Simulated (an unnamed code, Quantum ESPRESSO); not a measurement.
# Os(0001), 4 layers, one monolayer of H on top sites against a metal electrode, part 3 of 6

How does the Fermi level of Os(0001), 4 layers, one monolayer of H on top sites move as charge is added against a counter-electrode?

Quantum ESPRESSO 7.5; plane-wave DFT, PBE, GBRV ultrasoft pseudopotentials; geometry by the unnamed code with PAW datasets.

So far. Step 3 (SCF with pw.x: charge -0.0195 e): Inside the slab this potential holds the local part of the pseudopotentials, which can be repulsive at the nuclei; only its value in the vacuum has a meaning of its own. Step 3 (SCF with pw.x: charge -0.0195 e): Gauss's law asks for a slope of 180.95 q/A = -0.543 eV/Å in the gap; the run gives -0.542.

## (4) Ground state: charge -0.0098 e

The charge is stepped; where the run before has converged, its density is the start.

Contents of q1.in:

```
&control
  prefix = 'q1'
  outdir = './out'
  pseudo_dir = './pseudo'
  calculation = 'scf'
  tprnfor = .true.
/
&system
  ibrav = 0
  nat = 5
  ntyp = 2
  ecutwfc = 40
  ecutrho = 200
  occupations = 'smearing'
  smearing = 'mv'
  degauss = 0.02
  assume_isolated = 'esm'
  esm_bc = 'bc3'
  tot_charge = -0.0098
/
&electrons
  conv_thr = 1e-08
  mixing_beta = 0.4
  electron_maxstep = 120
  mixing_mode = 'local-TF'
  startingpot = 'file'
/
ATOMIC_SPECIES
  Os  190.2300  os_pbe_v1.2.uspp.F.UPF
  H   1.0080  h_pbe_v1.4.uspp.F.UPF
CELL_PARAMETERS angstrom
  2.74000000001769 0.00000000000000 0.00000000000000
  1.37000000000884 2.37290960638468 0.00000000000000
  0.00000000000000 0.00000000000000 24.48969000000000
ATOMIC_POSITIONS crystal
  Os  0.666666666667 0.666666666667 -0.119650732986
  Os  0.000000000000 0.000000000000 -0.031318459286
  Os  0.666666666667 0.666666666667 0.056804528220
  Os  -0.000000000000 0.000000000000 0.144660346674
  H   -0.000000000000 0.000000000000 0.211526130347
K_POINTS automatic
  12 12 1 0 0 0
```

Command:

```bash
cp -r out/q0.save out/q1.save
OMP_NUM_THREADS=1 mpirun -n 4 pw.x -nk 4 -in q1.in > q1.out
```

The log of the run:

```text
[banner, memory and clock lines left out]
Program PWSCF v.7.5 starts
[...]
Message from routine setup:
[...]
number of electrons       =        65.01
     number of Kohn-Sham states=           39
     kinetic-energy cutoff     =      40.0000  Ry
     charge density cutoff     =     200.0000  Ry
[...]
number of k points=    19  Marzari-Vanderbilt smearing, width (Ry)=  0.0200
[...]
Dense  grid:    51371 G-vectors     FFT dimensions: (  24,  24, 216)
[...]
The initial density is read from file :
[...]
negative rho (up, down):  5.026E-01 0.000E+00
     Starting wfcs are   53 randomized atomic wfcs
[...]
negative rho (up, down):  5.025E-01 0.000E+00
[...]
estimated scf accuracy    <       1.00089513 Ry
[...]
negative rho (up, down):  5.026E-01 0.000E+00
[...]
estimated scf accuracy    <       0.14142913 Ry
[...]
negative rho (up, down):  5.025E-01 0.000E+00
[...]
estimated scf accuracy    <       0.00681464 Ry
[...]
negative rho (up, down):  5.025E-01 0.000E+00
[...]
estimated scf accuracy    <       0.00348985 Ry
[...]
negative rho (up, down):  5.025E-01 0.000E+00
[...]
estimated scf accuracy    <       0.01389354 Ry
[...]
negative rho (up, down):  5.025E-01 0.000E+00
[...]
estimated scf accuracy    <       0.00018868 Ry
[...]
negative rho (up, down):  5.025E-01 0.000E+00
[...]
estimated scf accuracy    <       0.00277992 Ry
[...]
negative rho (up, down):  5.025E-01 0.000E+00
[...]
estimated scf accuracy    <       0.00311334 Ry
[...]
negative rho (up, down):  5.026E-01 0.000E+00
[...]
estimated scf accuracy    <       0.00306462 Ry
[...]
negative rho (up, down):  5.025E-01 0.000E+00
[...]
estimated scf accuracy    <       0.00025688 Ry
[...]
negative rho (up, down):  5.025E-01 0.000E+00
[...]
estimated scf accuracy    <       0.00013613 Ry
[...]
negative rho (up, down):  5.025E-01 0.000E+00
[...]
estimated scf accuracy    <       0.00025302 Ry
[...]
negative rho (up, down):  5.025E-01 0.000E+00
[...]
estimated scf accuracy    <       0.00013695 Ry
[...]
negative rho (up, down):  5.025E-01 0.000E+00
[...]
estimated scf accuracy    <       0.00004442 Ry
[...]
negative rho (up, down):  5.026E-01 0.000E+00
[...]
estimated scf accuracy    <       0.00003874 Ry
[...]
negative rho (up, down):  5.026E-01 0.000E+00
[...]
estimated scf accuracy    <       0.00001795 Ry
[...]
negative rho (up, down):  5.026E-01 0.000E+00
[...]
estimated scf accuracy    <       0.00001119 Ry
[...]
negative rho (up, down):  5.026E-01 0.000E+00
[...]
estimated scf accuracy    <       0.00000662 Ry
[...]
negative rho (up, down):  5.027E-01 0.000E+00
[...]
estimated scf accuracy    <       0.00000070 Ry
[...]
negative rho (up, down):  5.026E-01 0.000E+00
[...]
estimated scf accuracy    <       0.00000126 Ry
[...]
negative rho (up, down):  5.027E-01 0.000E+00
[...]
estimated scf accuracy    <       0.00000078 Ry
[...]
negative rho (up, down):  5.027E-01 0.000E+00
[...]
estimated scf accuracy    <       0.00000007 Ry
[...]
negative rho (up, down):  5.027E-01 0.000E+00
[...]
estimated scf accuracy    <       0.00000027 Ry
[...]
negative rho (up, down):  5.027E-01 0.000E+00
[...]
estimated scf accuracy    <       0.00000011 Ry
[...]
negative rho (up, down):  5.027E-01 0.000E+00
[...]
estimated scf accuracy    <       0.00000003 Ry
[...]
negative rho (up, down):  5.027E-01 0.000E+00
[...]
the Fermi energy is    -4.1888 ev
!    total energy              =    -795.33299438 Ry
     estimated scf accuracy    <          3.0E-09 Ry
     smearing contrib. (-TS)   =       0.00113075 Ry
     internal energy E=F+TS    =    -795.33412512 Ry
[...]
one-electron contribution =  -90137.23600572 Ry
     hartree contribution      =   45044.13913430 Ry
     xc contribution           =    -150.33738484 Ry
     ewald contribution        =   44448.10013113 Ry
     convergence has been achieved in  26 iterations
     negative rho (up, down):  5.027E-01 0.000E+00
[...]
Total force =     0.024332     Total SCF correction =     0.000448
[...]
```

Numbers from this step:

```
Fermi energy                                                   : -4.189 eV
vacuum line at the lower end of the cell, over the Fermi level : 5.404 eV
slope of the potential above                                   : -0.2726 eV/Å
vacuum line at the upper end of the cell, over the Fermi level : 4.189 eV
```

The electrode's potential over the Fermi level goes from 2.369 to 4.189 eV, the far face's from 5.398 to 5.404 eV.

## (5) Ground state

q2.in, as its differences from the input of step 4:

```diff
@@ -1,3 +1,3 @@
 &control
-  prefix = 'q1'
+  prefix = 'q2'
   outdir = './out'
@@ -18,3 +18,3 @@
   esm_bc = 'bc3'
-  tot_charge = -0.0098
+  tot_charge = 0.0
 /
```

Command:

```bash
cp -r out/q1.save out/q2.save
OMP_NUM_THREADS=1 mpirun -n 4 pw.x -nk 4 -in q2.in > q2.out
```

The log of the run:

```text
[banner, memory and clock lines left out]
Program PWSCF v.7.5 starts
[...]
Message from routine setup:
[...]
number of electrons       =        65.00
     number of Kohn-Sham states=           40
     kinetic-energy cutoff     =      40.0000  Ry
     charge density cutoff     =     200.0000  Ry
[...]
number of k points=    19  Marzari-Vanderbilt smearing, width (Ry)=  0.0200
[...]
Dense  grid:    51371 G-vectors     FFT dimensions: (  24,  24, 216)
[...]
The initial density is read from file :
[...]
negative rho (up, down):  5.026E-01 0.000E+00
     Starting wfcs are   53 randomized atomic wfcs
[...]
negative rho (up, down):  5.025E-01 0.000E+00
[...]
estimated scf accuracy    <       1.01251140 Ry
[...]
negative rho (up, down):  5.025E-01 0.000E+00
[...]
estimated scf accuracy    <       0.13719154 Ry
[...]
negative rho (up, down):  5.026E-01 0.000E+00
[...]
estimated scf accuracy    <       0.00595384 Ry
[...]
negative rho (up, down):  5.026E-01 0.000E+00
[...]
estimated scf accuracy    <       0.00277605 Ry
[...]
negative rho (up, down):  5.025E-01 0.000E+00
[...]
estimated scf accuracy    <       0.00513675 Ry
[...]
negative rho (up, down):  5.025E-01 0.000E+00
[...]
estimated scf accuracy    <       0.00032139 Ry
[...]
negative rho (up, down):  5.025E-01 0.000E+00
[...]
estimated scf accuracy    <       0.00033315 Ry
[...]
negative rho (up, down):  5.027E-01 0.000E+00
[...]
estimated scf accuracy    <       0.00033315 Ry
[...]
negative rho (up, down):  5.017E-01 0.000E+00
[...]
estimated scf accuracy    <       0.00047137 Ry
[...]
negative rho (up, down):  5.027E-01 0.000E+00
[...]
estimated scf accuracy    <       0.00088564 Ry
[...]
negative rho (up, down):  5.026E-01 0.000E+00
[...]
estimated scf accuracy    <       0.00063442 Ry
[...]
negative rho (up, down):  5.023E-01 0.000E+00
[...]
estimated scf accuracy    <       0.00031285 Ry
[...]
negative rho (up, down):  5.022E-01 0.000E+00
[...]
estimated scf accuracy    <       0.00004349 Ry
[...]
negative rho (up, down):  5.023E-01 0.000E+00
[...]
estimated scf accuracy    <       0.00007160 Ry
[...]
negative rho (up, down):  5.025E-01 0.000E+00
[...]
estimated scf accuracy    <       0.00000682 Ry
[...]
negative rho (up, down):  5.025E-01 0.000E+00
[...]
estimated scf accuracy    <       0.00001747 Ry
[...]
negative rho (up, down):  5.025E-01 0.000E+00
[...]
estimated scf accuracy    <       0.00001485 Ry
[...]
negative rho (up, down):  5.027E-01 0.000E+00
[...]
estimated scf accuracy    <       0.00000460 Ry
[...]
negative rho (up, down):  5.027E-01 0.000E+00
[...]
estimated scf accuracy    <       0.00000013 Ry
[...]
negative rho (up, down):  5.027E-01 0.000E+00
[...]
estimated scf accuracy    <       0.00000120 Ry
[...]
negative rho (up, down):  5.027E-01 0.000E+00
[...]
estimated scf accuracy    <       0.00000074 Ry
[...]
negative rho (up, down):  5.027E-01 0.000E+00
[...]
estimated scf accuracy    <       0.00000048 Ry
[...]
negative rho (up, down):  5.027E-01 0.000E+00
[...]
estimated scf accuracy    <       0.00000028 Ry
[...]
negative rho (up, down):  5.027E-01 0.000E+00
[...]
estimated scf accuracy    <       0.00000032 Ry
[...]
negative rho (up, down):  5.027E-01 0.000E+00
[...]
estimated scf accuracy    <       0.00000052 Ry
[...]
negative rho (up, down):  5.027E-01 0.000E+00
[...]
estimated scf accuracy    <       0.00000004 Ry
[...]
negative rho (up, down):  5.027E-01 0.000E+00
[...]
estimated scf accuracy    <       0.00000002 Ry
[...]
negative rho (up, down):  5.027E-01 0.000E+00
[...]
estimated scf accuracy    <       0.00000001 Ry
[...]
negative rho (up, down):  5.027E-01 0.000E+00
[...]
the Fermi energy is    -6.0328 ev
!    total energy              =    -795.32931308 Ry
     estimated scf accuracy    <          2.7E-09 Ry
     smearing contrib. (-TS)   =       0.00114645 Ry
     internal energy E=F+TS    =    -795.33045953 Ry
[...]
one-electron contribution =  -90128.44421963 Ry
     hartree contribution      =   45035.34532938 Ry
     xc contribution           =    -150.33170041 Ry
     ewald contribution        =   44448.10013113 Ry
     convergence has been achieved in  29 iterations
     negative rho (up, down):  5.027E-01 0.000E+00
[...]
Total force =     0.024360     Total SCF correction =     0.000675
[...]
```

Read from the output:

| Property | Result |
| --- | --- |
| Fermi energy | -6.033 eV |
| vacuum line at the lower end of the cell, over the Fermi level | 5.402 eV |
| slope of the potential above | -8.47e-6 eV/Å |
| vacuum line at the upper end of the cell, over the Fermi level | 6.033 eV |

The run needed 29 iterations to bring the estimated error under 1e-08 Ry.

The electrode's potential over the Fermi level goes from 4.189 to 6.033 eV, the far face's from 5.404 to 5.402 eV.

## (6) Self-consistent run: charge 0.0098 e

q3.in, as its differences from the input of step 5:

```diff
@@ -1,3 +1,3 @@
 &control
-  prefix = 'q2'
+  prefix = 'q3'
   outdir = './out'
@@ -18,3 +18,3 @@
   esm_bc = 'bc3'
-  tot_charge = 0.0
+  tot_charge = 0.0098
 /
```

Command:

```bash
cp -r out/q2.save out/q3.save
OMP_NUM_THREADS=1 mpirun -n 4 pw.x -nk 4 -in q3.in > q3.out
```

The log of the run:

```text
[banner, memory and clock lines left out]
Program PWSCF v.7.5 starts
[...]
Message from routine setup:
[...]
number of electrons       =        64.99
     number of Kohn-Sham states=           39
     kinetic-energy cutoff     =      40.0000  Ry
     charge density cutoff     =     200.0000  Ry
[...]
number of k points=    19  Marzari-Vanderbilt smearing, width (Ry)=  0.0200
[...]
Dense  grid:    51371 G-vectors     FFT dimensions: (  24,  24, 216)
[...]
The initial density is read from file :
[...]
negative rho (up, down):  5.026E-01 0.000E+00
     Starting wfcs are   53 randomized atomic wfcs
[...]
negative rho (up, down):  5.025E-01 0.000E+00
[...]
estimated scf accuracy    <       1.01564671 Ry
[...]
negative rho (up, down):  5.025E-01 0.000E+00
[...]
estimated scf accuracy    <       0.14349332 Ry
[...]
negative rho (up, down):  5.025E-01 0.000E+00
[...]
estimated scf accuracy    <       0.00686115 Ry
[...]
negative rho (up, down):  5.025E-01 0.000E+00
[...]
estimated scf accuracy    <       0.00330936 Ry
[...]
negative rho (up, down):  5.025E-01 0.000E+00
[...]
estimated scf accuracy    <       0.01169750 Ry
[...]
negative rho (up, down):  5.025E-01 0.000E+00
[...]
estimated scf accuracy    <       0.00031028 Ry
[...]
negative rho (up, down):  5.025E-01 0.000E+00
[...]
estimated scf accuracy    <       0.00273574 Ry
[...]
negative rho (up, down):  5.025E-01 0.000E+00
[...]
estimated scf accuracy    <       0.00266764 Ry
[...]
negative rho (up, down):  5.026E-01 0.000E+00
[...]
estimated scf accuracy    <       0.00256954 Ry
[...]
negative rho (up, down):  5.025E-01 0.000E+00
[...]
estimated scf accuracy    <       0.00016481 Ry
[...]
negative rho (up, down):  5.025E-01 0.000E+00
[...]
estimated scf accuracy    <       0.00008911 Ry
[...]
negative rho (up, down):  5.025E-01 0.000E+00
[...]
estimated scf accuracy    <       0.00012945 Ry
[...]
negative rho (up, down):  5.025E-01 0.000E+00
[...]
estimated scf accuracy    <       0.00007416 Ry
[...]
negative rho (up, down):  5.025E-01 0.000E+00
[...]
estimated scf accuracy    <       0.00005853 Ry
[...]
negative rho (up, down):  5.026E-01 0.000E+00
[...]
estimated scf accuracy    <       0.00003170 Ry
[...]
negative rho (up, down):  5.026E-01 0.000E+00
[...]
estimated scf accuracy    <       0.00001201 Ry
[...]
negative rho (up, down):  5.026E-01 0.000E+00
[...]
estimated scf accuracy    <       0.00000924 Ry
[...]
negative rho (up, down):  5.026E-01 0.000E+00
[...]
estimated scf accuracy    <       0.00000778 Ry
[...]
negative rho (up, down):  5.027E-01 0.000E+00
[...]
estimated scf accuracy    <       0.00000103 Ry
[...]
negative rho (up, down):  5.026E-01 0.000E+00
[...]
estimated scf accuracy    <       0.00000120 Ry
[...]
negative rho (up, down):  5.026E-01 0.000E+00
[...]
estimated scf accuracy    <       0.00000096 Ry
[...]
negative rho (up, down):  5.027E-01 0.000E+00
[...]
estimated scf accuracy    <       0.00000113 Ry
[...]
negative rho (up, down):  5.027E-01 0.000E+00
[...]
estimated scf accuracy    <       0.00000140 Ry
[...]
negative rho (up, down):  5.026E-01 0.000E+00
[...]
estimated scf accuracy    <       0.00000137 Ry
[...]
negative rho (up, down):  5.026E-01 0.000E+00
[...]
estimated scf accuracy    <       0.00000052 Ry
[...]
negative rho (up, down):  5.027E-01 0.000E+00
[...]
estimated scf accuracy    <       0.00000014 Ry
[...]
negative rho (up, down):  5.027E-01 0.000E+00
[...]
estimated scf accuracy    <       0.00000019 Ry
[...]
negative rho (up, down):  5.027E-01 0.000E+00
[...]
estimated scf accuracy    <       0.00000005 Ry
[...]
negative rho (up, down):  5.027E-01 0.000E+00
[...]
the Fermi energy is    -7.8832 ev
!    total energy              =    -795.32430178 Ry
     estimated scf accuracy    <          6.3E-09 Ry
     smearing contrib. (-TS)   =       0.00115856 Ry
     internal energy E=F+TS    =    -795.32546035 Ry
[...]
one-electron contribution =  -90119.64211816 Ry
     hartree contribution      =   45026.54246300 Ry
     xc contribution           =    -150.32593632 Ry
     ewald contribution        =   44448.10013113 Ry
     convergence has been achieved in  29 iterations
     negative rho (up, down):  5.027E-01 0.000E+00
[...]
Total force =     0.024545     Total SCF correction =     0.000500
[...]
```

Numbers from this step:

| Property | Result |
| --- | --- |
| Fermi energy | -7.883 eV |
| vacuum line at the lower end of the cell, over the Fermi level | 5.408 eV |
| slope of the potential above | 0.2725 eV/Å |
| vacuum line at the upper end of the cell, over the Fermi level | 7.883 eV |

The electrode's potential over the Fermi level goes from 6.033 to 7.883 eV, the far face's from 5.402 to 5.408 eV.

## (7) SCF with pw.x: charge 0.0195 e

q4.in, as its differences from the input of step 6:

```diff
@@ -1,3 +1,3 @@
 &control
-  prefix = 'q3'
+  prefix = 'q4'
   outdir = './out'
@@ -18,3 +18,3 @@
   esm_bc = 'bc3'
-  tot_charge = 0.0098
+  tot_charge = 0.0195
 /
```

Command:

```bash
cp -r out/q3.save out/q4.save
OMP_NUM_THREADS=1 mpirun -n 4 pw.x -nk 4 -in q4.in > q4.out
```

The log of the run:

```text
[banner, memory and clock lines left out]
Program PWSCF v.7.5 starts
[...]
Message from routine setup:
[...]
number of electrons       =        64.98
     number of Kohn-Sham states=           39
     kinetic-energy cutoff     =      40.0000  Ry
     charge density cutoff     =     200.0000  Ry
[...]
number of k points=    19  Marzari-Vanderbilt smearing, width (Ry)=  0.0200
[...]
Dense  grid:    51371 G-vectors     FFT dimensions: (  24,  24, 216)
[...]
The initial density is read from file :
[...]
negative rho (up, down):  5.026E-01 0.000E+00
     Starting wfcs are   53 randomized atomic wfcs
[...]
negative rho (up, down):  5.025E-01 0.000E+00
[...]
estimated scf accuracy    <       0.99471327 Ry
[...]
negative rho (up, down):  5.025E-01 0.000E+00
[...]
estimated scf accuracy    <       0.14056025 Ry
[...]
negative rho (up, down):  5.024E-01 0.000E+00
[...]
estimated scf accuracy    <       0.00667168 Ry
[...]
negative rho (up, down):  5.024E-01 0.000E+00
[...]
estimated scf accuracy    <       0.00307592 Ry
[...]
negative rho (up, down):  5.025E-01 0.000E+00
[...]
estimated scf accuracy    <       0.01122781 Ry
[...]
negative rho (up, down):  5.025E-01 0.000E+00
[...]
estimated scf accuracy    <       0.00041945 Ry
[...]
negative rho (up, down):  5.025E-01 0.000E+00
[...]
estimated scf accuracy    <       0.00265286 Ry
[...]
negative rho (up, down):  5.025E-01 0.000E+00
[...]
estimated scf accuracy    <       0.00242445 Ry
[...]
negative rho (up, down):  5.026E-01 0.000E+00
[...]
estimated scf accuracy    <       0.00237347 Ry
[...]
negative rho (up, down):  5.026E-01 0.000E+00
[...]
estimated scf accuracy    <       0.00043206 Ry
[...]
negative rho (up, down):  5.025E-01 0.000E+00
[...]
estimated scf accuracy    <       0.00002763 Ry
[...]
negative rho (up, down):  5.024E-01 0.000E+00
[...]
estimated scf accuracy    <       0.00012279 Ry
[...]
negative rho (up, down):  5.025E-01 0.000E+00
[...]
estimated scf accuracy    <       0.00006166 Ry
[...]
negative rho (up, down):  5.025E-01 0.000E+00
[...]
estimated scf accuracy    <       0.00007908 Ry
[...]
negative rho (up, down):  5.025E-01 0.000E+00
[...]
estimated scf accuracy    <       0.00002448 Ry
[...]
negative rho (up, down):  5.025E-01 0.000E+00
[...]
estimated scf accuracy    <       0.00000471 Ry
[...]
negative rho (up, down):  5.026E-01 0.000E+00
[...]
estimated scf accuracy    <       0.00000124 Ry
[...]
negative rho (up, down):  5.026E-01 0.000E+00
[...]
estimated scf accuracy    <       0.00000723 Ry
[...]
negative rho (up, down):  5.026E-01 0.000E+00
[...]
estimated scf accuracy    <       0.00000196 Ry
[...]
negative rho (up, down):  5.027E-01 0.000E+00
[...]
estimated scf accuracy    <       0.00000014 Ry
[...]
negative rho (up, down):  5.027E-01 0.000E+00
[...]
estimated scf accuracy    <       0.00000007 Ry
[...]
negative rho (up, down):  5.027E-01 0.000E+00
[...]
estimated scf accuracy    <       0.00000003 Ry
[...]
negative rho (up, down):  5.027E-01 0.000E+00
[...]
estimated scf accuracy    <       0.00000001 Ry
[...]
negative rho (up, down):  5.027E-01 0.000E+00
[...]
the Fermi energy is    -9.7188 ev
!    total energy              =    -795.31802812 Ry
     estimated scf accuracy    <          3.8E-09 Ry
     smearing contrib. (-TS)   =       0.00116753 Ry
     internal energy E=F+TS    =    -795.31919565 Ry
[...]
one-electron contribution =  -90110.89367934 Ry
     hartree contribution      =   45017.79455420 Ry
     xc contribution           =    -150.32020165 Ry
     ewald contribution        =   44448.10013113 Ry
     convergence has been achieved in  24 iterations
     negative rho (up, down):  5.027E-01 0.000E+00
[...]
Total force =     0.024598     Total SCF correction =     0.000438
[...]
```

This step gave:

| Item | Value |
| --- | --- |
| Fermi energy | -9.719 eV |
| vacuum line at the lower end of the cell, over the Fermi level | 5.410 eV |
| slope of the potential above | 0.5423 eV/Å |
| vacuum line at the upper end of the cell, over the Fermi level | 9.719 eV |

The electrode's potential over the Fermi level goes from 7.883 to 9.719 eV, the far face's from 5.408 to 5.410 eV.

(Continued in part 4 of 6.)

[Logs are printed without paths, hosts, clocks, repeated set-up lines and the standing remarks that a program may print on its own settings, such as how far it seeks lower states.]

[Hosts, paths, dates, database ids (printed as entryN), source tags and the programs' standing remarks are cut or masked in the printed files.]

[Maps of the electrostatic potential energy from the unnamed code leave out the sawtooth potential of an applied field or a dipole correction, so their vacuum need not be flat; planar profiles and work functions include it.]
